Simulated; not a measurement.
## Residual resistivity of an alloy: Ag(111) with 4 layers of random Ag-Nb, 2x2

How strongly does chemical disorder scatter in Ag(111) with 4 layers of random Ag-Nb, 2x2?

Program: an electronic-structure code. Level of theory: plane-wave DFT, PBE, PAW files; ballistic transport by layer matching (Landauer), zero bias; PAW set soft_1. Results are calculated unless marked as measured.

## (1) The starting structure

The cell holds 40 atoms: 32 Ag and 8 Nb. Cell: a = 5.779 Å, b = 5.779 Å, c = 23.651 Å, α = 93.5°, β = 86.5°, γ = 120.0°. It derives from Ag. Regions: lead, 24 atoms (24 Ag); scattering region, 16 atoms (8 Nb and 8 Ag). The structure is stacked along c, and the current runs across the ab planes.

## (2) With 4 alloy layers

In 4 layers a share of 0.5 of the sites is given to Nb at random. The layers about the cell's end stay perfect and serve as the lead. Disorder leaves little or no symmetry, which makes such runs dear. Energies from -0.05 to 0.05 eV in steps of 0.05 eV are too few for the program's thermal sum, so it prints no conductance; for a metal the transmission near the Fermi level serves, at a fraction of the cost.

File input.yaml:

```yaml
crystal:
  lattice:
    - [5.7787594586, 0.0, 0.0]
    - [-2.8893797293, 5.0045524935, 0.0]
    - [1.4446898646, -0.8340920822, 23.5916866996]
  atoms:
    - { symbol: Ag, position: [0.9916666667, 0.0083333333, 0.05] }
    - { symbol: Ag, position: [0.9916666667, 0.5083333333, 0.05] }
    - { symbol: Ag, position: [0.4916666667, 0.0083333333, 0.05] }
    - { symbol: Ag, position: [0.4916666667, 0.5083333333, 0.05] }
    - { symbol: Ag, position: [0.1416666667, 0.3583333333, 0.15] }
    - { symbol: Ag, position: [0.1416666667, 0.8583333333, 0.15] }
    - { symbol: Ag, position: [0.6416666667, 0.3583333333, 0.15] }
    - { symbol: Ag, position: [0.6416666667, 0.8583333333, 0.15] }
    - { symbol: Ag, position: [0.2916666667, 0.2083333333, 0.25] }
    - { symbol: Ag, position: [0.2916666667, 0.7083333333, 0.25] }
    - { symbol: Ag, position: [0.7916666667, 0.2083333333, 0.25] }
    - { symbol: Ag, position: [0.7916666667, 0.7083333333, 0.25] }
    - { symbol: Nb, position: [0.9416666667, 0.0583333333, 0.35] }
    - { symbol: Ag, position: [0.9416666667, 0.5583333333, 0.35] }
    - { symbol: Ag, position: [0.4416666667, 0.0583333333, 0.35] }
    - { symbol: Ag, position: [0.4416666667, 0.5583333333, 0.35] }
    - { symbol: Nb, position: [0.0916666667, 0.4083333333, 0.45] }
    - { symbol: Ag, position: [0.0916666667, 0.9083333333, 0.45] }
    - { symbol: Nb, position: [0.5916666667, 0.4083333333, 0.45] }
    - { symbol: Nb, position: [0.5916666667, 0.9083333333, 0.45] }
    - { symbol: Nb, position: [0.2416666667, 0.2583333333, 0.55] }
    - { symbol: Ag, position: [0.2416666667, 0.7583333333, 0.55] }
    - { symbol: Ag, position: [0.7416666667, 0.2583333333, 0.55] }
    - { symbol: Ag, position: [0.7416666667, 0.7583333333, 0.55] }
    - { symbol: Nb, position: [0.8916666667, 0.1083333333, 0.65] }
    - { symbol: Nb, position: [0.8916666667, 0.6083333333, 0.65] }
    - { symbol: Ag, position: [0.3916666667, 0.1083333333, 0.65] }
    - { symbol: Nb, position: [0.3916666667, 0.6083333333, 0.65] }
    - { symbol: Ag, position: [0.0416666667, 0.4583333333, 0.75] }
    - { symbol: Ag, position: [0.0416666667, 0.9583333333, 0.75] }
    - { symbol: Ag, position: [0.5416666667, 0.4583333333, 0.75] }
    - { symbol: Ag, position: [0.5416666667, 0.9583333333, 0.75] }
    - { symbol: Ag, position: [0.1916666667, 0.3083333333, 0.85] }
    - { symbol: Ag, position: [0.1916666667, 0.8083333333, 0.85] }
    - { symbol: Ag, position: [0.6916666667, 0.3083333333, 0.85] }
    - { symbol: Ag, position: [0.6916666667, 0.8083333333, 0.85] }
    - { symbol: Ag, position: [0.8416666667, 0.1583333333, 0.95] }
    - { symbol: Ag, position: [0.8416666667, 0.6583333333, 0.95] }
    - { symbol: Ag, position: [0.3416666667, 0.1583333333, 0.95] }
    - { symbol: Ag, position: [0.3416666667, 0.6583333333, 0.95] }
kpoints:
  mp_grid: { grid: [4, 4, 1] }
hamiltonian:
  xc: pbe
  pseudopotentials: { kind: paw, paw: { folder: soft_1 } }
scf:
  occupations: { method: fermi_dirac, width: 0.1 }
output:
  transmission: { leads: [[0, 4]], kmesh: [8, 8], e_range: [-0.05, 0.05], de: 0.05 }
  write_potential: true
  write_density: true
  volumetric_format: npy
```

Launch:

```sh
dft run input.yaml --threads 4 --pin off --max-ram 15360MiB --backend cpu --events-out ev --progress --plain --runs-dir out
```

Numbers of over 12 decimals in the logs are rounded to 6 here.

What it wrote:

```text
Engine: dft, x86_64-unknown-linux-gnu
Pseudopotentials: kind: paw
Pseudopotential: Ag, paw, valence charge 19, recommended cutoff 420 eV (normal), soft_1/Ag.paw
Pseudopotential: Nb, paw, valence charge 13, recommended cutoff 420 eV (normal), soft_1/Nb.paw
Functional definition: PBE
  parameter kappa = 0.804
  parameter beta = 0.066725
  exchange = pbe_x(kappa = kappa, mu = beta*pi^2/3)
  correlation = pbe_c(beta = beta)
Crystal: 40 atoms, lattice volume = 682.274 Å³
Basis set: ecut = 420 eV, 13363 PW (Γ)
Bands: 428, of which v1, the nominal top of the filled ones, is band 356 counted from 1 (355 counted from 0)
Symmetry: 1 space group operations
Space group: P1 (ITA 1), of the structure as read, at distance tolerance 8.8e-5 Å
k-points: 10 of 16 (time reversal used)
Non-local potential: Ag, projectors of the file, l = 0: 3, l = 1: 2, l = 2: 2, l = 3: 1
Non-local potential: Nb, projectors of the file, l = 0: 3, l = 1: 2, l = 2: 2, l = 3: 1
PAW form: soft (Blöchl's): semilocal exchange-correlation on the pseudo side does not see the compensation charge
PAW one-centre angular grid: Ag, 590 points (default); XC on 64 Gauss nodes
PAW one-centre angular grid: Nb, 590 points (default); XC on 64 Gauss nodes
Initial density: superposition of atomic densities (chi_scale 0.1, normalization cell, long waves of neutral atoms (reshape's long-wave potential 6.51 eV rms, cloud 3.09 Å wide))
Initial wavefunctions: pseudopotential atomic-orbital guess
Functional: x = pbe(κ = 0.804, μ = 0.219515), c = pbe(β = 0.066725)
SCF iter   1: F=—  HF=-279348.216474 eV  |F-HF|=—  |Δ(HF+E_count)|=         —  Δρ=1.23e-1  dr2=8.56e2  ethr=3.10e-3  ⟨swp⟩=4.0  Hψ=12578  notcnv=0  defer=246
preconditioner: auto → Kerker (q_TF=auto, 2.748 Å⁻¹)  [metal: Δε(μ)=0.002 eV  Ē_g=7.493 eV  σ=0.100 eV  W_gap=0.01  n_scr=254 (ndim 8)  ℏωp=28.1 eV  f_vac=0.000  D(μ)=19.78/eV (n_scr^D=138)]
SCF iter   2: F=—  HF=-279325.287620 eV  |F-HF|=—  |Δ(HF+E_count)|=    2.29e1  Δρ=6.08e-2  dr2=4.63e2  ethr=3.10e-3  ⟨swp⟩=2.0  Hψ=7198  notcnv=0  defer=379
SCF iter   3: F=—  HF=-279312.377179 eV  |F-HF|=—  |Δ(HF+E_count)|=    1.29e1  Δρ=1.52e-2  dr2=2.71e1  ethr=3.10e-3  ⟨swp⟩=2.0  Hψ=5420  notcnv=0  defer=372
SCF iter   4: F=—  HF=-279311.676831 eV  |F-HF|=—  |Δ(HF+E_count)|=   7.00e-1  Δρ=5.46e-3  dr2=1.01e0  ethr=3.10e-3  ⟨swp⟩=1.3  Hψ=4941  notcnv=0  defer=367
SCF iter   5: F=—  HF=-279311.618709 eV  |F-HF|=—  |Δ(HF+E_count)|=   5.81e-2  Δρ=1.39e-3  dr2=3.04e-1  ethr=1.42e-4  ⟨swp⟩=1.3  Hψ=3902  notcnv=0  defer=381
SCF iter   6: F=—  HF=-279311.607839 eV  |F-HF|=—  |Δ(HF+E_count)|=   1.09e-2  Δρ=5.44e-4  dr2=1.44e-2  ethr=4.27e-5  ⟨swp⟩=1.0  Hψ=3899  notcnv=0  defer=381
SCF iter   7: F=—  HF=-279311.606683 eV  |F-HF|=—  |Δ(HF+E_count)|=   1.16e-3  Δρ=2.44e-4  dr2=2.19e-3  ethr=2.02e-6  ⟨swp⟩=2.0  Hψ=4122  notcnv=0  defer=381
SCF iter   8: F=—  HF=-279311.606515 eV  |F-HF|=—  |Δ(HF+E_count)|=   1.67e-4  Δρ=8.53e-5  dr2=3.10e-4  ethr=3.07e-7  ⟨swp⟩=2.9  Hψ=7445  notcnv=0  defer=381
SCF iter   9: F=—  HF=-279311.606616 eV  |F-HF|=—  |Δ(HF+E_count)|=   1.01e-4  Δρ=2.43e-5  dr2=4.44e-5  ethr=4.36e-8  ⟨swp⟩=1.4  Hψ=3922  notcnv=0  defer=381
SCF iter  10: F=—  HF=-279311.606730 eV  |F-HF|=—  |Δ(HF+E_count)|=   1.14e-4  Δρ=6.80e-6  dr2=5.12e-6  ethr=6.24e-9  ⟨swp⟩=1.0  Hψ=4204  notcnv=0  defer=381
SCF iter  11: F=—  HF=-279311.606730 eV  |F-HF|=—  |Δ(HF+E_count)|=   1.47e-7  Δρ=2.91e-6  dr2=6.39e-7  ethr=7.19e-10  ⟨swp⟩=1.0  Hψ=3899  notcnv=0  defer=381
SCF iter  12: F=—  HF=-279311.606730 eV  |F-HF|=—  |Δ(HF+E_count)|=   2.42e-8  Δρ=1.72e-6  dr2=1.32e-7  ethr=1.40e-11  ⟨swp⟩=8.7  Hψ=14262  notcnv=0
SCF iter  13: F=-279311.606730 eV  HF=-279311.606730 eV  |F-HF|=8.61e-9  |Δ(HF+E_count)|=   6.87e-9  Δρ=4.82e-7  dr2=9.42e-9  ethr=1.40e-11  ⟨swp⟩=2.0  Hψ=7685  notcnv=0
SCF 1 converged in 13 iterations: F = -279311.606730 eV  dr2 = 9.42e-9
  greatest PAW one-centre occupation: 1.002 electrons in one spin orbital (limit 2), on the Ag atom at site 17 (counted from 0), in its partial waves of l = 0
transmission: 120 of 1156 steps passed
transmission: 240 of 1156 steps passed
[...]
transmission: 1156 of 1156 steps passed
SCF converged after 13 iterations
Free energy (F): -279311.606730 eV
Harris-Foulkes:  -279311.606730 eV  (|F-HF|=8.61e-9)
Internal energy: -279310.821888 eV  (E = F + TS)
E sigma→0 (E₀):  -279311.214309 eV
Entropy (-TS):   -0.784842 eV (-19.621 meV/atom)
Fermi energy:    17.739881 eV
--- Per-component energies (eV) ---
  E_band       = -7939.912949
  E_kinetic    = 17949.920881
  E_local      = -83884.878906  (includes V_loc(G=0)·N_el)
  E_nonlocal   = 1765.256510
  E_hartree    = 40605.009468
  E_xc         = -6427.057521
  E_vxc        = -8063.784487  (∫ρ·V_xc dr)
  E_paw        = -151212.019572  (= ΣΔE_a)
  E_vpaw       = -16916.460629  (= ΣTr[D̂ρ^β])
  E_aug_tail   = 0.012284  (compensation charges beyond the density's cutoff)
  E_ewald      = -98107.065033
  E_smearing   = -0.784842  (= −TS)
  E_closure    = -0.000000  (closes the sum)
  Σ components = -279311.606730   (vs F -279311.606730, Δ=0.00e0)
--- Band table (eV; the first three rows and the last of 10) ---
  k-point 0: bands = [... 352 lower, 17.7471, 17.8522, 17.8562, 17.9078, 18.0522, 18.1457, 18.1785, 18.2539, ... 68 higher]
  k-point 1: bands = [... 352 lower, 17.4882, 17.5973, 17.6552, 17.6707, 17.8130, 17.9004, 17.9494, 18.0295, ... 68 higher]
  k-point 2: bands = [... 352 lower, 17.4388, 17.5269, 17.6167, 17.6512, 17.6940, 17.8264, 17.8496, 17.9026, ... 68 higher]
  k-point 9: bands = [... 352 lower, 17.4637, 17.5358, 17.6095, 17.6374, 17.7225, 17.7881, 17.8892, 17.9581, ... 68 higher]
--- Transmission ---
  basis      : 253 plane waves across, 34 finite elements along
  points     : 34, standing for a mesh of 8 x 8
  energies   : 3 from -0.050000 to 0.050000 eV about the Fermi level, 0.050000 eV apart; the leads are filled to 0.000000 eV, and channels, transmission and decay are at 0.000000 eV
  crystal 0  : Ag4, at the sites [0, 4], period 2.3592 Å, over 14.16 Å; its Hamiltonian steps by up to 26.4 meV: too much for a lead, lay more layers or, if its atoms are ordered, name the step of that order
    offset         : up to 0.0000 Å between an atom of the period and one for which it stands
    channels       : 3.234375e0 a spin
    conductance    : none, the energies end too early or step too widely for 300 K: set another output.transmission.e_range or a lower de, or, where they end at an eighth of basis.ecutwfc, a higher one
  junction   : crystal 0 to crystal 0, 0.70 to 21.93 Å
    transmission   : 1.185439e0 a spin
    conductance    : none, the energies end too early or step too widely for 300 K: set another output.transmission.e_range or a lower de, or, where they end at an eighth of basis.ecutwfc, a higher one
```

The job ended after 4.7 min (4 threads of Intel Xeon Platinum 8488C (Sapphire Rapids), shared host; peak memory 5.8 GiB; 16 min of CPU time).

In the SCF lines HF is the Harris–Foulkes energy and dr2 the Hartree energy of the density residual, in eV; the loop may stop once dr2 is under the threshold and the program's other checks hold. Hψ counts applications of the Hamiltonian.

This step gave:

| Item | Value |
| --- | --- |
| free energy | -279311.6067 eV |
| energy at zero smearing | -279311.2143 eV |
| Fermi energy | 17.74 eV |
| cell area | 28.92 Å² |
| transmission per spin nearest the Fermi level | 1.185 |
| open channels per spin nearest the Fermi level | 3.234 |
| step of the lead's potential | 26.4 meV |

Per spin. Transmission, zone mean against energy, zero at the Fermi level:

```csv
energy (eV),"transmission, zone mean"
-0.0500,1.17
0.0000,1.19
0.0500,1.15
```

Per spin. Table of open channels, zone mean, lead by energy, zero at the Fermi level:

```csv
energy (eV),"open channels, zone mean, lead"
-0.0500,3.33
0.0000,3.23
0.0500,3.23
```

Transmission over k1 and k2. At 0.0000 eV from the Fermi level.

Values, 8 rows by 8 columns:
```
1.11 1.42 0.91 1.31 1.31 1.16 0.99 0.89
0.74 0.96 1.99 0.74 1.73 0.76 1.09 1.19
0.97 1.19 1.23 1.70 1.96 1.05 1.24 1.05
1.24 1.49 1.49 1.49 1.16 1.49 1.49 1.49
0.97 1.05 1.24 1.05 1.96 1.70 1.23 1.19
0.74 1.19 1.09 0.76 1.73 0.74 1.99 0.96
1.11 0.89 0.99 1.16 1.31 1.31 0.91 1.42
0.59 0.82 0.96 0.98 1.01 0.98 0.96 0.82
```
Columns: k1 (b1) from -0.5 to 0.375; rows upwards: k2 (b2) from -0.5 to 0.375.

Open channels over k1 and k2. At 0.0000 eV from the Fermi level.

Ten even steps from '0' (3.00) to '9' (4.00):
```
09009000
00909000
00000000
99900099
00000000
00009090
00009009
90009000
```
Columns: k1 (b1) from -0.5 to 0.375; rows upwards: k2 (b2) from -0.5 to 0.375.

Over the solved energies the transmission per spin lies between 1.15 and 1.19, out of 3.27 channels of the lead on average (up to 3.33). The log calls the step of a lead's potential too much.

## (3) With 8 alloy layers

In 8 layers a share of 0.5 of the sites is given to Nb at random. A fresh draw is used; the growth of the resistance with length is what counts.

System of this step: Ag(111) with 8 layers of random Ag-Nb, 2x2. The cell holds 56 atoms: 40 Ag and 16 Nb. Its edges and angles: a = 5.779 Å, b = 5.779 Å, c = 33.070 Å, α = 87.5°, β = 92.5°, γ = 120.0°. It derives from Ag. Regions: lead, 24 atoms (24 Ag); scattering region, 32 atoms (16 Ag and 16 Nb). The structure is stacked along c, and the current runs across the ab planes.

File input.yaml:

```yaml
crystal:
  lattice:
    - [5.7787594586, 0.0, 0.0]
    - [-2.8893797293, 5.0045524935, 0.0]
    - [-1.4446898646, 0.8340920822, 33.0283613795]
  atoms:
    - { symbol: Ag, position: [0.005952381, 0.994047619, 0.0357142857] }
    - { symbol: Ag, position: [0.005952381, 0.494047619, 0.0357142857] }
    - { symbol: Ag, position: [0.505952381, 0.994047619, 0.0357142857] }
    - { symbol: Ag, position: [0.505952381, 0.494047619, 0.0357142857] }
    - { symbol: Ag, position: [0.1845238095, 0.3154761905, 0.1071428571] }
    - { symbol: Ag, position: [0.1845238095, 0.8154761905, 0.1071428571] }
    - { symbol: Ag, position: [0.6845238095, 0.3154761905, 0.1071428571] }
    - { symbol: Ag, position: [0.6845238095, 0.8154761905, 0.1071428571] }
    - { symbol: Ag, position: [0.3630952381, 0.1369047619, 0.1785714286] }
    - { symbol: Ag, position: [0.3630952381, 0.6369047619, 0.1785714286] }
    - { symbol: Ag, position: [0.8630952381, 0.1369047619, 0.1785714286] }
    - { symbol: Ag, position: [0.8630952381, 0.6369047619, 0.1785714286] }
    - { symbol: Ag, position: [0.0416666667, 0.9583333333, 0.25] }
    - { symbol: Ag, position: [0.0416666667, 0.4583333333, 0.25] }
    - { symbol: Ag, position: [0.5416666667, 0.9583333333, 0.25] }
    - { symbol: Nb, position: [0.5416666667, 0.4583333333, 0.25] }
    - { symbol: Nb, position: [0.2202380952, 0.2797619048, 0.3214285714] }
    - { symbol: Ag, position: [0.2202380952, 0.7797619048, 0.3214285714] }
    - { symbol: Nb, position: [0.7202380952, 0.2797619048, 0.3214285714] }
    - { symbol: Ag, position: [0.7202380952, 0.7797619048, 0.3214285714] }
    - { symbol: Nb, position: [0.3988095238, 0.1011904762, 0.3928571429] }
    - { symbol: Nb, position: [0.3988095238, 0.6011904762, 0.3928571429] }
    - { symbol: Ag, position: [0.8988095238, 0.1011904762, 0.3928571429] }
    - { symbol: Nb, position: [0.8988095238, 0.6011904762, 0.3928571429] }
    - { symbol: Ag, position: [0.0773809524, 0.9226190476, 0.4642857143] }
    - { symbol: Ag, position: [0.0773809524, 0.4226190476, 0.4642857143] }
    - { symbol: Ag, position: [0.5773809524, 0.9226190476, 0.4642857143] }
    - { symbol: Nb, position: [0.5773809524, 0.4226190476, 0.4642857143] }
    - { symbol: Nb, position: [0.255952381, 0.244047619, 0.5357142857] }
    - { symbol: Nb, position: [0.255952381, 0.744047619, 0.5357142857] }
    - { symbol: Nb, position: [0.755952381, 0.244047619, 0.5357142857] }
    - { symbol: Nb, position: [0.755952381, 0.744047619, 0.5357142857] }
    - { symbol: Ag, position: [0.4345238095, 0.0654761905, 0.6071428571] }
    - { symbol: Ag, position: [0.4345238095, 0.5654761905, 0.6071428571] }
    - { symbol: Nb, position: [0.9345238095, 0.0654761905, 0.6071428571] }
    - { symbol: Nb, position: [0.9345238095, 0.5654761905, 0.6071428571] }
    - { symbol: Nb, position: [0.1130952381, 0.8869047619, 0.6785714286] }
    - { symbol: Ag, position: [0.1130952381, 0.3869047619, 0.6785714286] }
    - { symbol: Ag, position: [0.6130952381, 0.8869047619, 0.6785714286] }
    - { symbol: Ag, position: [0.6130952381, 0.3869047619, 0.6785714286] }
    - { symbol: Ag, position: [0.2916666667, 0.2083333333, 0.75] }
    - { symbol: Ag, position: [0.2916666667, 0.7083333333, 0.75] }
    - { symbol: Nb, position: [0.7916666667, 0.2083333333, 0.75] }
    - { symbol: Nb, position: [0.7916666667, 0.7083333333, 0.75] }
    - { symbol: Ag, position: [0.4702380952, 0.0297619048, 0.8214285714] }
    - { symbol: Ag, position: [0.4702380952, 0.5297619048, 0.8214285714] }
    - { symbol: Ag, position: [0.9702380952, 0.0297619048, 0.8214285714] }
    - { symbol: Ag, position: [0.9702380952, 0.5297619048, 0.8214285714] }
    - { symbol: Ag, position: [0.1488095238, 0.8511904762, 0.8928571429] }
    - { symbol: Ag, position: [0.1488095238, 0.3511904762, 0.8928571429] }
    - { symbol: Ag, position: [0.6488095238, 0.8511904762, 0.8928571429] }
    - { symbol: Ag, position: [0.6488095238, 0.3511904762, 0.8928571429] }
    - { symbol: Ag, position: [0.3273809524, 0.1726190476, 0.9642857143] }
    - { symbol: Ag, position: [0.3273809524, 0.6726190476, 0.9642857143] }
    - { symbol: Ag, position: [0.8273809524, 0.1726190476, 0.9642857143] }
    - { symbol: Ag, position: [0.8273809524, 0.6726190476, 0.9642857143] }
kpoints:
  mp_grid: { grid: [4, 4, 1] }
hamiltonian:
  xc: pbe
  pseudopotentials: { kind: paw, paw: { folder: soft_1 } }
scf:
  occupations: { method: fermi_dirac, width: 0.1 }
output:
  transmission: { leads: [[0, 4]], kmesh: [8, 8], e_range: [-0.05, 0.05], de: 0.05 }
  write_potential: true
  write_density: true
  volumetric_format: npy
```

What it wrote:

```text
[...]
Crystal: 56 atoms, lattice volume = 955.184 Å³
Basis set: ecut = 420 eV, 18759 PW (Γ)
Bands: 581, of which v1, the nominal top of the filled ones, is band 484 counted from 1 (483 counted from 0)
Symmetry: 1 space group operations
[...]
k-points: 10 of 16 (time reversal used)
[...]
SCF iter   1: F=—  HF=-376511.837911 eV  |F-HF|=—  |Δ(HF+E_count)|=         —  Δρ=1.41e-1  dr2=2.42e3  ethr=3.10e-3  ⟨swp⟩=4.0  Hψ=16673  notcnv=0  defer=227
[...]
SCF iter  12: F=-376449.529692 eV  HF=-376449.529692 eV  |F-HF|=5.05e-8  |Δ(HF+E_count)|=   2.79e-8  Δρ=1.38e-6  dr2=5.36e-8  ethr=1.03e-11  ⟨swp⟩=8.5  Hψ=18925  notcnv=0
SCF 1 converged in 12 iterations: F = -376449.529692 eV  dr2 = 5.36e-8
[...]
transmission: 177 of 1700 steps passed
transmission: 345 of 1700 steps passed
[...]
transmission: 1700 of 1700 steps passed
SCF converged after 12 iterations
Free energy (F): -376449.529692 eV
[...]
Internal energy: -376448.201700 eV  (E = F + TS)
E sigma→0 (E₀):  -376448.865696 eV
Entropy (-TS):   -1.327992 eV (-23.714 meV/atom)
Fermi energy:    17.928049 eV
[...]
--- Band table (eV; the first three rows and the last of 10) ---
  k-point 0: bands = [... 480 lower, 18.0663, 18.1141, 18.1451, 18.2229, 18.2719, 18.3367, 18.3749, 18.4039, ... 93 higher]
  k-point 1: bands = [... 480 lower, 17.8416, 17.8703, 17.9371, 17.9528, 18.0115, 18.0485, 18.0978, 18.1554, ... 93 higher]
  k-point 2: bands = [... 480 lower, 17.6678, 17.6780, 17.7052, 17.7578, 17.8422, 17.8874, 17.9079, 17.9569, ... 93 higher]
  k-point 9: bands = [... 480 lower, 17.7037, 17.7306, 17.7526, 17.7902, 17.8261, 17.9261, 17.9669, 17.9951, ... 93 higher]
--- Transmission ---
  basis      : 253 plane waves across, 50 finite elements along
  points     : 34, standing for a mesh of 8 x 8
[...]
channels       : 3.234375e0 a spin
[...]
junction   : crystal 0 to crystal 0, 0.70 to 31.37 Å
    transmission   : 8.152433e-1 a spin
[...]
```

Wall time 7.3 min (4 threads); peak memory 9.4 GiB; 26 min of CPU time.

Numbers from this step:

```yaml
free_energy: -376449.5297 eV
energy_at_zero_smearing: -376448.8657 eV
fermi_energy: 17.93 eV
transmission_per_spin_nearest_the_fermi_level: 0.8152
step_of_the_lead_s_potential: 16.7 meV
```

Per spin. The transmission, zone mean by energy, zero at the Fermi level:

```csv
energy (eV),"transmission, zone mean"
-0.0500,0.814
0.0000,0.815
0.0500,0.780
```

Over the solved energies the transmission per spin lies between 0.780 and 0.815, out of 3.27 channels of the lead on average (up to 3.33).

(Part 1 of 2 ends here.)

[Logs are printed without paths, hosts, clocks, repeated set-up lines and the standing remarks that a program may print on its own settings, such as how far it seeks lower states.]

[Hosts, paths, dates, database ids (printed as entryN), source tags and the programs' standing remarks are cut or masked in the printed files.]
